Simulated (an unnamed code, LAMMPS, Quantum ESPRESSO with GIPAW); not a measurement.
# P8Al6CaO30: from melt to NMR spectrum, part 3 of 3

LAMMPS, the unnamed code and Quantum ESPRESSO with GIPAW; PBE.

So far. Step 3 (Electric field gradients): The largest coupling is 9.6 MHz, on O35 (bridging P-O-P).

### Step 5. Magnetic response

Level of this step: DFT, PBE, plane-wave PAW (pslibrary 1.0.0 recipes), scalar-relativistic, GIPAW shieldings (Quantum ESPRESSO with GIPAW).

Linear response to a magnetic field of long wavelength gives the induced current, and from it the shielding tensor of every atom at once.

Input file nmr.in:

```
&inputgipaw
  job = 'nmr'
  prefix = 'x'
  tmp_dir = './tmp/'
  restart_mode = 'from_scratch'
  verbosity = 'low'
  q_gipaw = 0.01
  spline_ps = .true.
  conv_threshold = 1.0d-12
  use_nmr_macroscopic_shape = .false.
  pawproj(1) = .true.
  pawproj(2) = .true.
  pawproj(3) = .true.
  pawproj(4) = .true.
/
```

Started as:

```
$ mpirun -np 4 gipaw.x -in nmr.in > nmr.out
```

The log of the run:

```text
[banner, memory and clock lines left out]
[a note of our patched build left out]

     Parallelizing q-star over 1 images

     IMPORTANT: XC functional enforced from input :
     Exchange-correlation= PBE
                           (   1   4   3   4   0   0   0)
     Any further DFT definition will be discarded
     Please, verify this is what you really want

     Check: negative core charge=   -0.000003
[...]
projs nearly linearly dependent: l=0  n1,n2= 1, 2  s=  0.99170024
[...]
alpha_pv=     75.4818 eV

     spline_ps is .false., expect some extrapolation errors

     q-space interpolation up to    60.00 Rydberg

     GIPAW job: nmr
     NMR macroscopic correction: no
[...]
Computing the magnetic susceptibility     isolve=0    ethr=  0.1000E-11
     Starting from scratch
     k-point #    1 of     1      pool #  1

     End of magnetic susceptibility calculation

     f-sum rule (1st term):
          -235.8281          0.0470          0.1040
             0.0461       -235.8313          0.0453
             0.1039          0.0452       -235.8555

     f-sum rule (2nd term):
            -5.8026          0.0018         -0.0014
             0.0027         -5.7946          0.0013
            -0.0015          0.0009         -5.7813

     f-sum rule (should be  -241.6179):
          -241.6307          0.0489          0.1026
             0.0488       -241.6259          0.0465
             0.1024          0.0460       -241.6369

[... susceptibilities left out ...]
     Contributions to the NMR chemical shifts: -------------------------------

     Macroscopic shape contribution in ppm:                    0.00
             0.0000          0.0000          0.0000
             0.0000          0.0000          0.0000
             0.0000          0.0000          0.0000

     Core contribution in ppm:

     Atom  1  P   pos: (  0.872236  0.812541  0.740520)  core sigma:         908.79
     Atom  2  P   pos: (  0.339781  0.595560  0.442516)  core sigma:         908.79
     Atom  3  P   pos: (  0.205842  0.105483  0.208055)  core sigma:         908.79
     Atom  4  P   pos: (  0.396669 -0.018343  0.699461)  core sigma:         908.79
     Atom  5  P   pos: (  0.579728  0.235290  0.879709)  core sigma:         908.79
     Atom  6  P   pos: (  0.833407  0.609034  0.158586)  core sigma:         908.79
     Atom  7  P   pos: (  0.712247  0.117717  0.188538)  core sigma:         908.79
     Atom  8  P   pos: (  0.868549  0.293864  0.691022)  core sigma:         908.79
     Atom  9  Al  pos: (  0.166340  0.476918  0.124341)  core sigma:         766.76
     Atom 10  Al  pos: (  0.676728  0.429171  0.413470)  core sigma:         766.76
     Atom 11  Al  pos: (  0.133484  0.571747  0.778572)  core sigma:         766.76
     Atom 12  Al  pos: (  0.457246  0.960104  0.397452)  core sigma:         766.76
     Atom 13  Al  pos: (  0.933388  0.949821  0.055597)  core sigma:         766.76
     Atom 14  Al  pos: (  0.064480  0.046843  0.544399)  core sigma:         766.76
     Atom 15  Ca  pos: (  0.509818  0.652391  0.872914)  core sigma:        1265.05
     Atom 16  O   pos: (  0.230990  0.566154  0.302759)  core sigma:         271.07
     Atom 17  O   pos: (  0.509509  0.000879  0.559070)  core sigma:         271.07
     Atom 18  O   pos: (  0.624558  1.004384  0.283943)  core sigma:         271.07
     Atom 19  O   pos: (  0.783735  0.580412  0.332118)  core sigma:         271.07
     Atom 20  O   pos: (  0.714163  0.249307  0.309259)  core sigma:         271.07
[...]
Atom 45  O   pos: (  0.405374  0.764539  0.425167)  core sigma:         271.07

     Bare contribution in ppm:

     Atom  1  P   pos: (  0.872236  0.812541  0.740520)  bare sigma:         -39.20
[...]
Atom  2  P   pos: (  0.339781  0.595560  0.442516)  bare sigma:         -37.89
[...]
Atom 21  O   pos: (  0.762646  0.405026  0.600526)  Total sigma:         179.07
[...]
O      21    anisotropy:     79.84    eta:    0.3788
[...]
Atom 22  O   pos: (  0.477716  0.476747  0.440049)  Total sigma:         188.59
[...]
O      22    anisotropy:    104.25    eta:    0.1163
[...]
Atom 23  O   pos: (  0.239094  0.061753  0.658606)  Total sigma:         176.75
[...]
O      23    anisotropy:     97.95    eta:    0.1641
[...]
Atom 24  O   pos: (  0.218834  0.277479  0.158641)  Total sigma:         191.21
[...]
O      24    anisotropy:     98.75    eta:    0.1040
[...]
Atom 25  O   pos: (  0.353077  0.863823  0.794827)  Total sigma:         130.10
[...]
O      25    anisotropy:    105.46    eta:    0.4079
[...]
Atom 26  O   pos: (  0.862606  0.081202  0.100665)  Total sigma:         168.14
[...]
O      26    anisotropy:     79.57    eta:    0.0604
[...]
Atom 27  O   pos: (  0.005276  0.400641  0.776495)  Total sigma:         175.58
[...]
O      27    anisotropy:     91.90    eta:    0.1588
[...]
Atom 28  O   pos: (  0.962079  0.485677  0.117971)  Total sigma:         179.24
[...]
O      28    anisotropy:     95.71    eta:    0.2287
[...]
Atom 29  O   pos: (  0.508046  0.384171  0.830353)  Total sigma:         136.20
[...]
O      29    anisotropy:    102.12    eta:    0.1865
[...]
Atom 30  O   pos: (  0.990397  0.685470  0.791438)  Total sigma:         173.56
[...]
O      30    anisotropy:    101.87    eta:    0.1196
[...]
Atom 31  O   pos: (  0.924426  0.159938  0.589817)  Total sigma:         176.24
[...]
O      31    anisotropy:     89.05    eta:    0.2811
[...]
Atom 32  O   pos: (  0.364512  0.041944  0.264418)  Total sigma:         175.01
[...]
O      32    anisotropy:    108.41    eta:    0.2079
[...]
Atom 33  O   pos: (  0.754817  0.211499  0.821133)  Total sigma:         126.58
[...]
O      33    anisotropy:     84.61    eta:    0.1518
[...]
Atom 34  O   pos: (  0.252636  0.578064  0.601515)  Total sigma:         190.10
[...]
O      34    anisotropy:    100.02    eta:    0.1343
[...]
Atom 35  O   pos: (  0.481242  0.086064  0.836383)  Total sigma:         140.48
[...]
O      35    anisotropy:    123.03    eta:    0.1123
[...]
Atom 36  O   pos: (  0.125233  1.047284  0.092296)  Total sigma:         180.63
[...]
O      36    anisotropy:     76.63    eta:    0.0499
[...]
Atom 37  O   pos: (  0.886248  0.949860  0.864124)  Total sigma:         172.61
[...]
O      37    anisotropy:     91.85    eta:    0.1401
[...]
Atom 38  O   pos: (  0.691444  0.594285  0.052531)  Total sigma:         126.44
[...]
O      38    anisotropy:    166.08    eta:    0.0456
[...]
Atom 39  O   pos: (  0.245582  0.563919  0.950354)  Total sigma:         219.78
[...]
O      39    anisotropy:     56.36    eta:    0.8521
[...]
Atom 40  O   pos: (  0.089869  0.086996  0.345469)  Total sigma:         173.37
[...]
O      40    anisotropy:    101.67    eta:    0.2002
[...]
Atom 41  O   pos: (  0.906656  0.775866  0.157590)  Total sigma:         184.61
[...]
O      41    anisotropy:     97.56    eta:    0.0613
[...]
Atom 42  O   pos: (  0.705979  0.755332  0.724955)  Total sigma:         131.37
[...]
O      42    anisotropy:    116.72    eta:    0.1598
[...]
Atom 43  O   pos: (  0.936646  0.881100  0.583416)  Total sigma:         175.73
[...]
O      43    anisotropy:     88.45    eta:    0.0051
[...]
Atom 44  O   pos: (  0.591221  0.187223  0.058023)  Total sigma:         133.75
[...]
O      44    anisotropy:    100.67    eta:    0.0573
[...]
Atom 45  O   pos: (  0.405374  0.764539  0.425167)  Total sigma:         191.52
[...]
O      45    anisotropy:    107.31    eta:    0.0535
[...]
```

This build of gipaw.x prints that it isn't audited and that its numbers are no references by themselves.

The f-sum rule, a check on cutoff and mesh, is missed by at most 0.019 electrons on its diagonal, or 4.2e-4 an atom. Its off-diagonal terms don't vanish on a single k-point.

### Step 6. Sites, surroundings and shifts

A spectrum shows classes of sites and no single atoms, so each atom is labelled by its neighbours.

To turn shieldings into shifts, lines fitted to measured solids are used. 31P: δ = (280.8 − σ) / 1.327, zero at 85 % H3PO4, fitted to 6 measured sites in AlPO4, BPO4, CaHPO4·2H2O, GaPO4, Li3PO4 and NH4H2PO4, with a scatter of 0.93 ppm (standard error over the points kept); 27Al: δ = (560.1 − σ) / 0.902, zero at aqueous Al3+, fitted to 7 measured sites in Al2O3, Al2PO4(OH)3, Al2SiO5, AlOOH, AlPO4 and Na2Al2B2O7, with a scatter of 4.0 ppm (standard error over the points kept). Those crystals were relaxed in atoms and cell by the unnamed code on the PAW set used for this model (soft_1). The σ that goes into the lines is σ_iso plus the shape term of a spherical sample, 7.1 ppm here. No line is used for 43Ca: fewer than four measured compounds were at hand. Of the shifts, some of 31P (fitted from -29.55 to 10.8 ppm) lie beyond the fitted range, where the error can exceed the scatter.

The shieldings hold no macroscopic shape term. Neighbours count within bond cut-offs, each next neighbour once, also across a shared edge; Qn counts bridges to any network cation, and angles are those at anions between two network cations; modifiers count anions within a fixed reach (Li 2.6, Na and Ca 3.0, Sr 3.2, Ba 3.4, K 3.45 Å to O), and bonds to H stay out of an anion's mean; (×n) marks like atoms. Qn is a tetrahedron with n bridging anions; a number in brackets is a coordination number. C_Q is for 27Al, 17O and 43Ca.

| atom | surroundings | further | mean bond (Å) | bridge angle (°) | σ_iso (ppm) | span (ppm) | δ_iso (ppm) | C_Q (MHz) | η_Q |
| --- | --- | --- | --- | --- | --- | --- | --- | --- | --- |
| P1 | Q3 | next 3 Al | 1.548 | 141 | 297.9 | 137.8 | -18.3 | - | - |
| P2 | Q4 | next 4 Al | 1.548 | 164 | 319.7 | 39.0 | -34.7 | - | - |
| P3 | Q4 | next 4 Al | 1.538 | 147 | 307.1 | 43.8 | -25.2 | - | - |
| P4 | Q3 | next 2 Al, 1 P | 1.555 | 140 | 307.5 | 208.9 | -25.5 | - | - |
| P5 | Q3 | next 3 P | 1.553 | 141 | 338.6 | 224.6 | -48.9 | - | - |
| P6 | Q3 | next 3 Al | 1.547 | 140 | 299.8 | 79.7 | -19.7 | - | - |
| P7 | Q4 | next 3 Al, 1 P | 1.551 | 143 | 314.8 | 129.8 | -31.0 | - | - |
| P8 | Q4 | next 3 Al, 1 P | 1.545 | 143 | 317.2 | 131.2 | -32.8 | - | - |
| Al9 | Al[4] | next 1 Al, 3 P | 1.775 | 146 | 516.3 | 63.8 | 40.6 | 8.19 | 0.84 |
| Al10 | Al[4] | next 4 P | 1.764 | 147 | 520.6 | 39.4 | 35.8 | 5.93 | 0.73 |
| Al11 | Al[4] | next 1 Al, 3 P | 1.782 | 150 | 519.6 | 78.5 | 36.9 | -9.06 | 0.68 |
| Al12 | Al[4] | next 4 P | 1.754 | 146 | 518.7 | 30.1 | 37.9 | -6.53 | 0.55 |
| Al13 | Al[4] | next 4 P | 1.763 | 137 | 511.8 | 35.1 | 45.6 | 7.74 | 0.70 |
| Al14 | Al[4] | next 4 P | 1.753 | 142 | 514.0 | 30.1 | 43.2 | -4.75 | 0.51 |
| Ca15 | Ca[5] | - | 2.325 | - | 1110 | 86 | - | -5.30 | 0.21 |
| O16 | bridging Al-O-P | - | 1.660 | 157 | 184.8 | - | - | -7.39 | 0.09 |
| O17 | bridging Al-O-P | - | 1.654 | 127 | 164.7 | - | - | -6.31 | 0.53 |
| O18 | bridging Al-O-P | - | 1.650 | 131 | 168.3 | - | - | -6.89 | 0.04 |
| O19 | bridging Al-O-P | - | 1.642 | 130 | 172.4 | - | - | -6.26 | 0.36 |
| O20 | bridging Al-O-P | - | 1.662 | 164 | 186.9 | - | - | -7.68 | 0.11 |
| O21 | bridging Al-O-P | - | 1.644 | 141 | 179.1 | - | - | -6.76 | 0.12 |
| O22 | bridging Al-O-P | - | 1.657 | 152 | 188.6 | - | - | -7.57 | 0.06 |
| O23 | bridging Al-O-P | - | 1.666 | 145 | 176.7 | - | - | -7.22 | 0.34 |
| O24 | bridging Al-O-P | - | 1.657 | 160 | 191.2 | - | - | -7.37 | 0.16 |
| O25 | non-bridging P-O | near 1 Ca | 1.492 | - | 130.1 | - | - | -5.61 | 0.14 |
| O26 | bridging Al-O-P | - | 1.668 | 137 | 168.1 | - | - | -6.86 | 0.21 |
| O27 | bridging Al-O-P | - | 1.670 | 144 | 175.6 | - | - | -7.06 | 0.30 |
| O28 | bridging Al-O-P | - | 1.665 | 144 | 179.2 | - | - | -7.23 | 0.17 |
| O29 | non-bridging P-O | near 1 Ca | 1.471 | - | 136.2 | - | - | -5.38 | 0.19 |
| O30 | bridging Al-O-P | - | 1.637 | 160 | 173.6 | - | - | -7.10 | 0.15 |
| O31 | bridging Al-O-P | - | 1.630 | 151 | 176.2 | - | - | -6.68 | 0.07 |
| O32 | bridging Al-O-P | - | 1.640 | 155 | 175.0 | - | - | -6.96 | 0.14 |
| O33 | bridging P-O-P | - | 1.610 | 136 | 126.6 | - | - | -9.39 | 0.20 |
| O34 | bridging Al-O-P | - | 1.687 | 174 | 190.1 | - | - | -8.02 | 0.10 |
| O35 | bridging P-O-P | - | 1.603 | 148 | 140.5 | - | - | -9.61 | 0.16 |
| O36 | bridging Al-O-P | - | 1.652 | 125 | 180.6 | - | - | -6.49 | 0.36 |
| O37 | bridging Al-O-P | - | 1.662 | 139 | 172.6 | - | - | -6.84 | 0.16 |
| O38 | non-bridging P-O | near 1 Ca | 1.517 | - | 126.4 | - | - | -5.76 | 0.09 |
| O39 | bridging Al-O-Al | near 1 Ca | 1.754 | 122 | 219.8 | - | - | -3.47 | 0.90 |
| O40 | bridging Al-O-P | - | 1.643 | 147 | 173.4 | - | - | -6.78 | 0.12 |
| O41 | bridging Al-O-P | - | 1.645 | 147 | 184.6 | - | - | -7.06 | 0.07 |
| O42 | non-bridging P-O | near 1 Ca | 1.506 | - | 131.4 | - | - | -5.76 | 0.06 |
| O43 | bridging Al-O-P | - | 1.648 | 124 | 175.7 | - | - | -6.18 | 0.35 |
| O44 | bridging P-O-P | - | 1.607 | 139 | 133.8 | - | - | -9.45 | 0.28 |
| O45 | bridging Al-O-P | - | 1.648 | 173 | 191.5 | - | - | -7.76 | 0.10 |

Gathered by surroundings (P_Q = |C_Q| (1 + η²/3)^½):

```csv
nucleus,surroundings,atoms,scale,mean (ppm),range (ppm),mean P_Q (MHz)
31P,Q3,4,δ_iso,-28.1,-48.9 to -18.3,-
31P,Q4,4,δ_iso,-30.9,-34.7 to -25.2,-
27Al,Al[4],6,δ_iso,40.0,35.8 to 45.6,7.57
17O,non-bridging P-O,4,σ_iso,131.0,126.4 to 136.2,5.64
17O,bridging P-O-P,3,σ_iso,133.6,126.6 to 140.5,9.56
17O,bridging Al-O-P,22,σ_iso,178.6,164.7 to 191.5,7.08
17O,bridging Al-O-Al,1,σ_iso,219.8,-,3.91
43Ca,Ca[5],1,σ_iso,1110,-,5.34
```

Simulated spectrum: 31P MAS at 30 kHz, 23.5 T (405.4 MHz), lines broadened by 4 ppm; rigid lattice, with dipolar and J couplings left out.

(δ (ppm), intensity): (151, 0.00), (140, 0.00), (130, 0.00), (119, 0.00), (108, 0.00), (97, 0.00), (86, 0.00), (76, 0.00), (65, 0.00), (54, 0.03), (43, 0.03), (32, 0.00), (25, 0.07), (22, 0.01), (11, 0.00), (0, 0.00), (-11, 0.02), (-19, 0.87), (-21, 0.48), (-25, 0.92), (-32, 0.98), (-33, 1.00), (-43, 0.03), (-48, 0.35), (-54, 0.02), (-65, 0.00), (-75, 0.00), (-86, 0.00), (-97, 0.02), (-108, 0.03), (-119, 0.00), (-129, 0.00), (-140, 0.00), (-151, 0.00), (-162, 0.00), (-173, 0.01), (-183, 0.00), (-194, 0.00), (-205, 0.00), (-216, 0.00), (-226, 0.00)

Well-separated maxima, weaker and overlapping ones left out (ppm: height): 25: 0.07, -19: 0.87, -25: 0.92, -33: 1.00, -48: 0.35. Spinning sidebands lie 74 ppm apart.

Simulated spectrum: 27Al fast MAS, 7.05 T (78.3 MHz), central transition to second order, lines broadened by 6 ppm; rigid lattice, with dipolar and J couplings and satellite transitions left out.

δ (ppm), intensity and a bar:
```
     76.6       0.00 
     68.4       0.00 
     60.1       0.00 
     51.8       0.01 
     43.5       0.10 ###
     35.3       0.51 ###############
     27.0       0.85 ##########################
     18.7       0.90 ###########################
     12.5       1.00 ##############################
     10.4       0.97 #############################
      2.2       0.96 #############################
      0.8       0.97 #############################
     -6.1       0.87 ##########################
    -13.0       0.94 ############################
    -14.4       0.92 ############################
    -22.7       0.73 ######################
    -31.0       0.63 ###################
    -38.5       0.71 #####################
    -39.2       0.70 #####################
    -47.5       0.53 ################
    -55.8       0.43 #############
    -64.1       0.30 #########
    -72.3       0.27 ########
    -80.6       0.25 ########
    -88.9       0.16 #####
    -97.2       0.12 ####
   -105.5       0.11 ###
   -113.7       0.09 ###
   -122.0       0.08 ##
   -130.3       0.07 ##
   -138.6       0.05 ##
   -146.8       0.03 #
   -155.1       0.02 
   -163.4       0.01 
   -171.7       0.01 
   -179.9       0.01 
   -188.2       0.00 
   -196.5       0.00 
   -204.8       0.00 
   -212.4       0.00
```

Well-separated maxima, weaker and overlapping ones left out (ppm: height): 12.5: 1.00, 0.8: 0.97, -13.0: 0.94, -38.5: 0.71.

### Step 7. Summary of results

```yaml
non_bridging_anions_per_network_cation: 0.29
31p_in_q3: 4 atoms, mean δ_iso -28.1 ppm
31p_in_q4: 4 atoms, mean δ_iso -30.9 ppm
27al_al_with_4_neighbours: 6 atoms, mean δ_iso 40.0 ppm, mean P_Q 7.57 MHz
17o_non_bridging_p_o: 4 atoms, mean σ_iso 131.0 ppm, mean P_Q 5.64 MHz
17o_bridging_p_o_p: 3 atoms, mean σ_iso 133.6 ppm, mean P_Q 9.56 MHz
17o_bridging_al_o_p: 22 atoms, mean σ_iso 178.6 ppm, mean P_Q 7.08 MHz
17o_bridging_al_o_al: 1 atom, mean σ_iso 219.8 ppm, mean P_Q 3.91 MHz
43ca_ca_with_5_neighbours: 1 atom, mean σ_iso 1110 ppm, mean P_Q 5.34 MHz
```

In words: The 45 atoms fall into 8 classes of surroundings; 31P covers δ_iso -48.9 to -18.3 ppm over Q3 and Q4. The mean 31P shift doesn't fall clearly at every step from Q3 to Q4 here (-2.8 ppm per bridge), as the usual order would have it; the next neighbours differ from site to site, which moves the shift too. Within Q3, each Al among the next neighbours moves the 31P shift by about +10 ppm (correlation +0.99 over 4 atoms). Non-bridging oxygens have smaller couplings than bridging ones (mean P_Q 5.6 against 7.2 MHz), as their bonds to the modifiers are more ionic. Over the 6 sites of class Al[4], δ_iso falls with the mean bridging angle, by 0.78 ppm for each degree (correlation -0.92; few points, so a rough guide). The cell grew by 3.4 % in volume. The shares of structural units belong to this one small cell, cooled at 10 K/ps, and are not those of a real glass; strain and the lack of motion tend to raise C_Q of tetrahedral and modifier sites. In tests on four oxide crystals this set-up gave field gradients 4 to 9 % above those of a second PAW code at oxygen, and 6 % below at Al in corundum. Semilocal functionals place the empty d states of Ca too low, which deshields neighbouring O and F too much. The response used a single k-point, (¼, ¼, ¼). In tests on three oxide cells of about 25 atoms that left errors of 1 to 3.5 ppm on Si and Al, under 1 ppm on B, Li and H and 5 to 12 ppm on O (r.m.s., against a shifted 2×2×2 mesh); other nuclei were not tested. Spans missed by up to 10 ppm on Si and Al and by tens of ppm on O, so none are given for anions.

[Banner, clock, file and message-heading lines were taken out of the pw.x and gipaw.x logs.]

[Logs are printed without paths, hosts, clocks, repeated set-up lines and the standing remarks that a program may print on its own settings, such as how far it seeks lower states.]

[Hosts, paths, dates, database ids (printed as entryN), source tags and the programs' standing remarks are cut or masked in the printed files.]

[Where a shifted k mesh is named, it is that of the shielding runs; field gradients and relaxations by the unnamed code can have run on the unshifted mesh.]

[This study's Quantum ESPRESSO runs used a patched development version (8.0dev).]
